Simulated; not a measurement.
# Stack of 2H-WSSe under Sc2C(OH)2 MXene, shifted by two thirds of the diagonal in a perpendicular field

What dipole does a perpendicular field induce in the stack of 2H-WSSe under Sc2C(OH)2 MXene, shifted by two thirds of the diagonal? A positive field points along +c.

Calculated with an electronic-structure code; plane-wave DFT, PBE-D3(BJ), built-in PAW.

## 1. Starting point

The cell holds 10 atoms: 1 Se, 1 W, 1 S, 2 H, 2 O, 2 Sc and 1 C. Its edges and angles: a = 3.238 Å, b = 3.238 Å, c = 57.164 Å, α = 90.0°, β = 90.0°, γ = 120.0°. Regions: layer 1: 2H-WSSe, 3 atoms (1 Se, 1 W and 1 S); layer 2: Sc2C(OH)2 MXene, 7 atoms (2 H, 2 O, 2 Sc and 1 C). Vacuum lies along c.

## 2. Relaxing the slab

The starting cell is a guess, so the in-plane lattice and the atoms are relaxed first, with the slab cut off from its images along the normal.

The input, input.yaml:

```yaml
crystal:
  lattice:
    - [3.23804, 0.0, 0.0]
    - [-1.61902, 2.8042248985, 0.0]
    - [0.0, 0.0, 57.1644884203]
  atoms:
    - { symbol: Se, position: [0.3333333333, 0.6666666667, 0.3857289833] }
    - { symbol: W, position: [0.0, 0.0, 0.4191539292] }
    - { symbol: S, position: [0.3333333333, 0.6666666667, 0.4487893361] }
    - { symbol: H, position: [0.0, 0.0, 0.4951467877] }
    - { symbol: O, position: [0.0, 0.0, 0.512290298] }
    - { symbol: Sc, position: [0.3333333333, 0.6666666667, 0.5324411402] }
    - { symbol: C, position: [0.6666666667, 0.3333333333, 0.5547089021] }
    - { symbol: Sc, position: [0.0, 0.0, 0.5769766641] }
    - { symbol: O, position: [0.3333333333, 0.6666666667, 0.5971275063] }
    - { symbol: H, position: [0.3333333333, 0.6666666667, 0.6142710167] }
  periodic: [true, true, false]
kpoints:
  mp_grid: { grid: [12, 12, 1] }
hamiltonian:
  xc: pbe
  dispersion: d3bj
scf:
  occupations: { method: fermi_dirac, width: 0.05 }
  convergence: { dr2_threshold: 1.0e-09 }
relax:
  f_tol: 0.004
  max_steps: 90
  cell: {}
output:
  write_potential: true
  write_density: true
  volumetric_format: npy
```

Command:

```sh
dft run input.yaml --threads 4 --pin off --max-ram 6144MiB --backend cpu --events-out ev --progress --plain --runs-dir out
```

Numbers of over 12 decimals in the logs are rounded to 6 here.

Output:

```text
Warning: relax.cell: scf.convergence.dr2_threshold = 1e-9 eV is looser than the 1.87980303955e-10 eV advised for a relaxation that steers and ends on the stress (1e-10 eV for each atom of the cell: 10, times the square of relax.cell.stress_2d_tol = 0.05 N/m over 23.1 Å (the atoms' height at the walk's start and 5 Å past either face), 2.168e-2 GPa, over a crystal's default 0.05). What an SCF threshold leaves in a stress goes as its square root, and in the free energy as the threshold itself, and one threshold admits the most on a small cell: [figures from the program's tests cut] Set scf.convergence.dr2_threshold to 1.87980303955e-10 eV or tighter. [rest of the remark cut]
Engine: dft, aarch64-unknown-linux-gnu
Pseudopotentials: kind: paw
Pseudopotential: Se, paw, valence charge 16, recommended cutoff 420 eV (normal), Se.paw
Pseudopotential: W, paw, valence charge 14, recommended cutoff 420 eV (normal), W.paw
Pseudopotential: S, paw, valence charge 6, recommended cutoff 420 eV (normal), S.paw
Pseudopotential: H, paw, valence charge 1, recommended cutoff 420 eV (normal), H.paw
Pseudopotential: O, paw, valence charge 6, recommended cutoff 420 eV (normal), O.paw
Pseudopotential: Sc, paw, valence charge 11, recommended cutoff 420 eV (normal), Sc.paw
Pseudopotential: C, paw, valence charge 4, recommended cutoff 420 eV (normal), C.paw
Functional definition: PBE
  parameter kappa = 0.804
  parameter beta = 0.066725
  exchange = pbe_x(kappa = kappa, mu = beta*pi^2/3)
  correlation = pbe_c(beta = beta)
Crystal: 10 atoms, lattice volume = 519.065 Å³
Basis set: ecut = 420 eV, 10343 PW (Γ), exchange–correlation on 48×48×768 points (8 copies of the dense FFT grid, shifted against one another)
Bands: 48, of which v1, the nominal top of the filled ones, is band 38 counted from 1 (37 counted from 0)
Symmetry: 6 space group operations
Space group: P3m1 (ITA 156), of the structure as read, at distance tolerance 8.0e-5 Å
k-points: 19 of 144 (time reversal used)
Non-local potential: Se, projectors of the file, l = 0: 2, l = 1: 2, l = 2: 3, l = 3: 1
Non-local potential: W, projectors of the file, l = 0: 3, l = 1: 2, l = 2: 2, l = 3: 1
Non-local potential: S, projectors of the file, l = 0: 2, l = 1: 2, l = 2: 2
Non-local potential: H, projectors of the file, l = 0: 2, l = 1: 1
Non-local potential: O, projectors of the file, l = 0: 2, l = 1: 2, l = 2: 1
Non-local potential: Sc, projectors of the file, l = 0: 3, l = 1: 2, l = 2: 3, l = 3: 1
Non-local potential: C, projectors of the file, l = 0: 2, l = 1: 2, l = 2: 1
PAW form: soft (Blöchl's): semilocal exchange-correlation on the pseudo side does not see the compensation charge
PAW one-centre angular grid: Se, 590 points (default); XC on 64 Gauss nodes
PAW one-centre angular grid: W, 590 points (default); XC on 64 Gauss nodes
PAW one-centre angular grid: S, 110 points (default); XC on 64 Gauss nodes
PAW one-centre angular grid: H, 110 points (default); XC on 64 Gauss nodes
PAW one-centre angular grid: O, 110 points (default); XC on 64 Gauss nodes
PAW one-centre angular grid: Sc, 590 points (default); XC on 64 Gauss nodes
PAW one-centre angular grid: C, 110 points (default); XC on 64 Gauss nodes
Initial density: superposition of atomic densities (neutral atoms: chi_scale 0, normalization atom), corrected by the library's trained network
Initial wavefunctions: pseudopotential atomic-orbital guess
Functional: x = pbe(κ = 0.804, μ = 0.219515), c = pbe(β = 0.066725)
SCF iter   1: F=—  HF=-22454.654738 eV  |F-HF|=—  |Δ(HF+E_count)|=         —  Δρ=5.83e-3  dr2=9.54e0  ethr=1.77e-3  ⟨swp⟩=14.0  Hψ=5700  notcnv=0  defer=21
preconditioner: auto → LDOS  [metal: Δε(μ)=0.021 eV  Ē_g=8.021 eV  σ=0.050 eV  W_gap=0.11  n_scr=36 (ndim 8)  ℏωp=10.0 eV  f_vac=0.722  D(μ)=4.35/eV (n_scr^D=22)  β→1.0]
SCF iter   2: F=—  HF=-22454.617561 eV  |F-HF|=—  |Δ(HF+E_count)|=   3.72e-2  Δρ=3.20e-3  dr2=1.41e0  ethr=1.77e-3  ⟨swp⟩=4.9  Hψ=1685  notcnv=0  defer=47
SCF iter   3: F=—  HF=-22454.555029 eV  |F-HF|=—  |Δ(HF+E_count)|=   6.25e-2  Δρ=9.74e-4  dr2=3.56e-2  ethr=1.77e-3  ⟨swp⟩=2.6  Hψ=1063  notcnv=0  defer=43
SCF iter   4: F=—  HF=-22454.555921 eV  |F-HF|=—  |Δ(HF+E_count)|=   8.92e-4  Δρ=4.54e-4  dr2=3.93e-3  ethr=4.68e-5  ⟨swp⟩=4.3  Hψ=1848  notcnv=0  defer=46
SCF iter   5: F=—  HF=-22454.556057 eV  |F-HF|=—  |Δ(HF+E_count)|=   1.36e-4  Δρ=3.63e-4  dr2=2.09e-3  ethr=5.16e-6  ⟨swp⟩=4.0  Hψ=1679  notcnv=0  defer=45
SCF iter   6: F=—  HF=-22454.555863 eV  |F-HF|=—  |Δ(HF+E_count)|=   1.94e-4  Δρ=8.43e-5  dr2=8.45e-4  ethr=2.75e-6  ⟨swp⟩=2.8  Hψ=1335  notcnv=0  defer=46
SCF iter   7: F=—  HF=-22454.555841 eV  |F-HF|=—  |Δ(HF+E_count)|=   2.16e-5  Δρ=3.10e-5  dr2=4.38e-4  ethr=1.11e-6  ⟨swp⟩=2.6  Hψ=1065  notcnv=0  defer=44
SCF iter   8: F=—  HF=-22454.555844 eV  |F-HF|=—  |Δ(HF+E_count)|=   2.55e-6  Δρ=1.74e-5  dr2=1.07e-4  ethr=5.76e-7  ⟨swp⟩=3.1  Hψ=1173  notcnv=0  defer=44
SCF iter   9: F=—  HF=-22454.555844 eV  |F-HF|=—  |Δ(HF+E_count)|=   4.29e-7  Δρ=1.30e-5  dr2=1.24e-5  ethr=1.41e-7  ⟨swp⟩=3.0  Hψ=1197  notcnv=0  defer=44
SCF iter  10: F=—  HF=-22454.555880 eV  |F-HF|=—  |Δ(HF+E_count)|=   3.60e-5  Δρ=8.81e-6  dr2=2.89e-6  ethr=1.64e-8  ⟨swp⟩=2.9  Hψ=1299  notcnv=0  defer=44
SCF iter  11: F=—  HF=-22454.555880 eV  |F-HF|=—  |Δ(HF+E_count)|=   3.36e-7  Δρ=1.84e-6  dr2=2.15e-8  ethr=3.80e-9  ⟨swp⟩=2.8  Hψ=1304  notcnv=0  defer=44
SCF iter  12: F=—  HF=-22454.555880 eV  |F-HF|=—  |Δ(HF+E_count)|=   4.69e-8  Δρ=9.44e-7  dr2=5.63e-9  ethr=2.83e-11  ⟨swp⟩=3.5  Hψ=1905  notcnv=0  defer=44
SCF iter  13: F=-22454.555880 eV  HF=-22454.555880 eV  |F-HF|=3.49e-10  |Δ(HF+E_count)|=   4.43e-9  Δρ=3.55e-7  dr2=6.88e-10  ethr=1.32e-12  ⟨swp⟩=9.8  Hψ=7383  notcnv=0
SCF 1 converged in 13 iterations: F = -22454.555880 eV  dr2 = 6.88e-10
  greatest PAW one-centre occupation: 1.000 electrons in one spin orbital (limit 2), on the Se atom at site 0 (counted from 0), in its partial waves of l = 2
relax step   1: F+E_penalty+E_count = -22454.55587986 eV  Δ(F+E_penalty+E_count) = +0.000e0 eV  max|allowed force component| = 2.516e0 eV/Å  Δτ_max = 0.0000 Å  P = -2.237 N/m  Ω = 519.065 Å³  fix = [c, alpha, beta]  reactions: c -0.000 N/m  (13 SCF iters, accepted)
Crystal: 10 atoms, lattice volume = 518.609 Å³
Basis set: ecut = 420 eV, 10295 PW (Γ), exchange–correlation on 48×48×768 points (8 copies of the dense FFT grid, shifted against one another)
Initial density: handed on by an earlier stage of this run
Initial wavefunctions: those handed on with the density
[...]
relax step   9: F+E_penalty+E_count = -22455.16047909 eV  Δ(F+E_penalty+E_count) = -2.359e-3 eV  max|allowed force component| = 3.389e-3 eV/Å  Δτ_max = 0.0000 Å  P = +0.053 N/m  Ω = 523.690 Å³  fix = [c, alpha, beta]  reactions: c +0.000 N/m  stress off target by 5.30e-2 N/m on what of the cell is left free  SCF on the basis re-selected at this cell (its energy is not comparable with the rows above)  (8 SCF iters)
relax step  10: F+E_penalty+E_count = -22455.16041341 eV  Δ(F+E_penalty+E_count) = +6.568e-5 eV  max|allowed force component| = 1.348e-3 eV/Å  Δτ_max = 0.0021 Å  P = -0.003 N/m  Ω = 523.839 Å³  energy of the carried Pulay correction = -7.149e-5 eV  fix = [c, alpha, beta]  reactions: c -0.000 N/m  (7 SCF iters, accepted)
iter 1 solved again at ethr=1.51e-7 eV; its pass at ethr=3.10e-3 eV (dr2=1.15e-4 eV) is discarded
SCF iter   1: F=—  HF=-22455.160001 eV  |F-HF|=—  |Δ(HF+E_count)|=         —  Δρ=1.61e-5  dr2=6.33e-8  ethr=1.51e-7  ⟨swp⟩=6.4  Hψ=9999  notcnv=0
preconditioner: auto → LDOS  [metal: Δε(μ)=0.051 eV  Ē_g=9.605 eV  σ=0.050 eV  W_gap=0.24  n_scr=34 (ndim 8)  ℏωp=10.5 eV  f_vac=0.741  D(μ)=1.65/eV (n_scr^D=12)  β→1.0]
SCF iter   2: F=—  HF=-22455.160471 eV  |F-HF|=—  |Δ(HF+E_count)|=   4.70e-4  Δρ=1.59e-6  dr2=1.66e-7  ethr=8.33e-11  ⟨swp⟩=5.5  Hψ=3479  notcnv=0  defer=1
SCF iter   3: F=—  HF=-22455.160471 eV  |F-HF|=—  |Δ(HF+E_count)|=   1.06e-8  Δρ=1.60e-6  dr2=1.97e-8  ethr=8.33e-11  ⟨swp⟩=2.9  Hψ=1568  notcnv=0  defer=1
SCF iter   4: F=—  HF=-22455.160470 eV  |F-HF|=—  |Δ(HF+E_count)|=   6.30e-7  Δρ=7.16e-7  dr2=3.01e-9  ethr=2.59e-11  ⟨swp⟩=3.1  Hψ=1613  notcnv=0  defer=1
iter 5 met the thresholds in force, and the SCF goes on: an eigenvalue changes by 4.58 meV, over its tolerance of 1.11 meV (output.eigenvalues, Limitations)
SCF iter   5: F=-22455.160471 eV  HF=-22455.160471 eV  |F-HF|=1.25e-7  |Δ(HF+E_count)|=   5.09e-7  Δρ=1.25e-7  dr2=2.07e-10  ethr=1.32e-12  ⟨swp⟩=19.3  Hψ=8278  notcnv=0
iter 6 met the thresholds in force, and the SCF goes on: an eigenvalue changes by 3.50 meV, over its tolerance of 1.03 meV (output.eigenvalues, Limitations)
SCF iter   6: F=-22455.160471 eV  HF=-22455.160471 eV  |F-HF|=2.30e-8  |Δ(HF+E_count)|=   1.03e-7  Δρ=4.81e-8  dr2=1.84e-11  ethr=1.00e-12  ⟨swp⟩=10.9  Hψ=5733  notcnv=0
Mixer restart at iter 6: flushing history
SCF iter   7: F=-22455.160471 eV  HF=-22455.160471 eV  |F-HF|=1.11e-9  |Δ(HF+E_count)|=   2.28e-8  Δρ=1.20e-7  dr2=1.43e-9  ethr=1.00e-12  ⟨swp⟩=2.1  Hψ=1185  notcnv=0  κ⁻¹=1.0e0(r=1)
SCF iter   8: F=-22455.160471 eV  HF=-22455.160471 eV  |F-HF|=4.66e-9  |Δ(HF+E_count)|=  1.31e-10  Δρ=1.83e-7  dr2=5.36e-9  ethr=1.00e-12  ⟨swp⟩=1.9  Hψ=953  notcnv=0  κ⁻¹=3.0e-2(r=2)
SCF iter   9: F=-22455.160471 eV  HF=-22455.160471 eV  |F-HF|=9.90e-10  |Δ(HF+E_count)|=  3.93e-10  Δρ=5.14e-8  dr2=1.58e-10  ethr=1.00e-12  ⟨swp⟩=11.0  Hψ=5685  notcnv=0
SCF 11 converged in 9 iterations: F = -22455.160471 eV  dr2 = 1.58e-10
relax step  11: F+E_penalty+E_count = -22455.16047086 eV  Δ(F+E_penalty+E_count) = -5.745e-5 eV  max|allowed force component| = 1.352e-3 eV/Å  Δτ_max = 0.0000 Å  P = -0.002 N/m  Ω = 523.839 Å³  fix = [c, alpha, beta]  reactions: c -0.000 N/m  stress off target by 2.43e-3 N/m on what of the cell is left free  SCF on the basis re-selected at this cell (its energy is not comparable with the rows above)  (9 SCF iters)
basis re-selected at this cell: Δ(F+E_penalty+E_count) = -5.745e-5 eV, ΔP = +0.000 N/m vs the last step (what re-selecting the basis moved, of the pressure what is left beyond the Pulay correction that the steps carried, after the strain that the cell walked since its last selection, with what the two solves' SCF thresholds leave and, on support functions, any second-order correction that the steps lacked; it is no m [...]
WARN: The output density's exchange-correlation potential varies sharply where the density is thin. Do not read a vacuum level from v_tot or v_xc, or from such a field of the output density. On a cell that repeats whose density bears no net charge and no dipole along the vacuum's axis use v_es (v_loc + v_h of the components); under efield.dipole_correction with no amplitude use v_es + v_field, which holds any externa [...]
SCF converged after 9 iterations
an eigenvalue changed by more than its tolerance at an iteration that met the thresholds in force, so the SCF went on 2 times, its first undamped step at iteration 6: the last check found none over its tolerance
Free energy (F): -22455.160471 eV
Harris-Foulkes:  -22455.160471 eV  (|F-HF|=9.90e-10)
Internal energy: -22455.145577 eV  (E = F + TS)
E sigma→0 (E₀):  -22455.153024 eV
Entropy (-TS):   -0.014894 eV (-1.489 meV/atom)
Fermi energy:    -2.438874 eV
--- Per-component energies (eV) ---
  E_band       = -1891.451220
  E_kinetic    = 1673.312257
  E_local      = -555651.512893  (includes V_loc(G=0)·N_el)
  E_nonlocal   = -279.168468
  E_hartree    = 276773.401341
  E_xc         = -895.055660
  E_vxc        = -959.833675  (∫ρ·V_xc dr)
  E_paw        = -13400.733150  (= ΣΔE_a)
  E_vpaw       = -221.057453  (= ΣTr[D̂ρ^β])
  E_aug_tail   = 0.001930  (compensation charges beyond the density's cutoff)
  E_ewald      = 269326.918178
  E_disp       = -2.309111  (pairwise vdW)
  E_smearing   = -0.014894  (= −TS)
  E_closure    = 0.000000  (closes the sum)
  Σ components = -22455.160471   (vs F -22455.160471, Δ=0.00e0)
--- Forces (eV/Å), atoms counted from 1 ---
  atom   1  Se    -0.00000000    -0.00000000     0.00075202
  atom   2  W      0.00000000     0.00000000    -0.00135117
  atom   3  S      0.00000000    -0.00000000     0.00107388
  atom   4  H      0.00000000     0.00000000    -0.00069043
  atom   5  O      0.00000000     0.00000000    -0.00036817
  atom   6  Sc     0.00000000    -0.00000000     0.00096963
  atom   7  C     -0.00000000    -0.00000000     0.00015994
  atom   8  Sc     0.00000000     0.00000000    -0.00045425
  atom   9  O     -0.00000000    -0.00000000    -0.00035990
  atom  10  H      0.00000000    -0.00000000     0.00027681
  max |Σ_I F_I| component: 8.34e-6 eV/Å
--- 2D stress c σ (N/m, compression-positive) ---
       -0.002430      -0.000000       0.000000
       -0.000000      -0.002430       0.000000
        0.000000       0.000000      -0.000000
  P = ½ c Tr σ = -0.0024 N/m
--- Band table (eV; the first three rows and the last of 19) ---
  k-point 0: bands = [... 34 lower, -4.4610, -4.0981, -2.3280, -2.3280, -1.9698, -1.4123, -1.4123, -1.1032, ... 6 higher]
  k-point 1: bands = [... 34 lower, -4.4452, -4.0620, -2.6430, -2.3999, -1.8425, -1.5652, -1.4882, -1.3503, ... 6 higher]
  k-point 2: bands = [... 34 lower, -4.6412, -3.9025, -3.2821, -2.5527, -2.0734, -1.5728, -1.5601, -1.5174, ... 6 higher]
  k-point 18: bands = [... 34 lower, -4.3610, -4.3177, -4.2537, -3.5215, -2.5638, -1.2192, -0.5165, 0.6528, ... 6 higher]
  the weakly bound empty levels are not read free of the cell's end (no_gap_told)
--- Relaxed structure (9 steps of the walk, 9 accepted, 2 SCFs on fresh bases) ---
  F+E_penalty+E_count = -22455.16047086 eV   max|allowed force component| = 1.352e-3 eV/Å   (the final SCF, on the basis selected at the relaxed cell)
  cell:  # Å, volume = 523.8390 Å³
    - [3.252898, 0, 0]
    - [-1.626449, 2.817092, 0]
    - [0, 0, 57.1644884203]
  atoms:
    - { symbol: Se, position: [0.333333, 0.666667, 0.398925] }
    - { symbol: W, position: [-7.774476898214666e-17, 2.510674070931486e-17, 0.428888] }
    - { symbol: S, position: [0.333333, 0.666667, 0.455587] }
    - { symbol: H, position: [-8.329927251134844e-17, 1.399773365091131e-17, 0.490155] }
    - { symbol: O, position: [-8.335975129042396e-17, 1.3876776092760244e-17, 0.507138] }
    - { symbol: Sc, position: [0.333333, 0.666667, 0.527649] }
    - { symbol: C, position: [0.666667, 0.333333, 0.550430] }
    - { symbol: Sc, position: [-8.310980118878144e-17, 1.4376676296045296e-17, 0.572487] }
    - { symbol: O, position: [0.333333, 0.666667, 0.594233] }
    - { symbol: H, position: [0.333333, 0.666667, 0.611142] }
```

The job ended after 2.9 min (4 threads of Arm Neoverse V2, shared host; peak memory 1.2 GiB).

Step by step:

```tsv
step	energy less that of the first step (eV)	largest force component (eV/Å)	volume (Å³)
1	0.0000	2.5163	519.06
2	-0.4802	0.8692	518.61
3	-0.5490	0.3302	519.14
4	-0.5818	0.1970	525.18
5	-0.6004	0.1951	523.08
6	-0.6022	0.0480	523.64
7	-0.6022	0.0384	523.67
8	-0.6022	0.0038	523.69
9*	-0.6046	0.0034	523.69
10	-0.6045	0.0013	523.84
11*	-0.6046	0.0014	523.84
```

Relaxation steps marked * repeat the geometry before them on a plane-wave basis chosen anew for their cell, so energy and pressure can jump there.

The run keeps the 6 symmetry operations that it works with, so distortions that break them were not tested.

```tsv
cell as run	before	after	change
a (Å)	3.238	3.253	+0.5 %
b (Å)	3.238	3.253	+0.5 %
```

The atoms that moved most (Å, along periodic axes as changes of fractional coordinates times the final cell, across vacuum about the mean position):

```tsv
atom	dx	dy	dz	length
Se1	0.000	0.000	0.754	0.754
W2	0.000	0.000	0.556	0.556
S3	0.000	0.000	0.389	0.389
O5	0.000	0.000	-0.295	0.295
H4	0.000	0.000	-0.285	0.285
Sc6	0.000	0.000	-0.274	0.274
Sc8	0.000	0.000	-0.257	0.257
C7	0.000	0.000	-0.245	0.245
```

This step gave:

| Item | Value |
| --- | --- |
| energy at zero smearing | -22455.1530 eV |

The lattice constant a goes from 3.238 to 3.253 Å.

(Part 1 of 3 ends here.)

[Logs are printed without paths, hosts, clocks, repeated set-up lines and the standing remarks that a program may print on its own settings, such as how far it seeks lower states.]

[Hosts, paths, dates, database ids (printed as entryN), source tags and the programs' standing remarks are cut or masked in the printed files.]

[Maps of the electrostatic potential energy from the program leave out the sawtooth potential of an applied field or a dipole correction, so their vacuum need not be flat; planar profiles and work functions include it.]
